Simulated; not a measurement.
Entries from a set of simulations; values are calculated unless marked as measured.

### Si(111) with OH, oxygen in 2 back bonds: bands and core levels

The cell holds 38 atoms: 8 H, 6 O and 24 Si. Cell: a = 7.679 Å, b = 7.679 Å, c = 25.234 Å, α = 90.0°, β = 90.0°, γ = 60.0°. It derives from Si. How the cell was made: terminated face; group: OH; share of top atoms: 1; rest: H; oxygen in back bonds: 2; lower face: H. Regions: ad, 10 atoms (6 O and 4 H); L1, 4 atoms (4 Si); L2, 4 atoms (4 Si); L3, 4 atoms (4 Si); mid, 4 atoms (4 Si); rest, 12 atoms (8 Si and 4 H). Vacuum lies along c.

* method: DFT, PBE, plane-wave PAW, default files, scalar-relativistic (and 1 further level or step)
* program: unnamed code
* settings of one run: cutoff 420 eV, 3×3×1 k-mesh, Fermi-Dirac occupations, smearing width 0.02 eV, photon energies (21.2, 100, 1486.7, 2150, 9251.7) eV, gaussian fwhm 0.35 eV, lorentzian fwhm at zero 0.2 eV, lorentzian slope 0.05 eV per eV, sample temperature 20 K, light linear, analyser angle 54.7 deg from the beam (unpolarised) or the polarisation (linear), emission gaussian fwhm 0.2 eV, emission angle 45 deg from the normal, DOS method Gaussian, spectral half width 0.08 eV, supercell matrix ([2, 0, 0], [0, 2, 0], [0, 0, 1]), paw, dipole on
* cost: 3 runs, 24 min in all on 4 threads of Intel Xeon at 2.80GHz (Skylake/Cascade Lake), shared host (the runs of this entry)
* notes: The program’s warnings: xc potential rough in thin density. The affinity uses the Kohn–Sham gap, which is too small, so the true affinity is lower and the true ionisation potential usually higher.
* ionisation potential: 5.03 eV (upper face; lower face 4.75 eV)
* electron affinity (Kohn–Sham): 3.80 eV (slab's lowest empty level against the upper vacuum)
* Si core shifts among the listed atoms, from the last listed one: +0.00 to +1.94 eV

The valence top of Si(111) with OH, oxygen in 2 back bonds lies 5.03 eV (upper face; lower face 4.75 eV) below the vacuum and the lowest empty level 3.80 eV below the vacuum of the upper face. Only the strongest levels a point were stored, too few to count surface states.

[Hosts, paths, dates, database ids (printed as entryN), source tags and the programs' standing remarks are cut or masked in the printed files.]

[Maps of the electrostatic potential energy from the program leave out the sawtooth potential of an applied field or a dipole correction, so their vacuum need not be flat; work functions include it.]
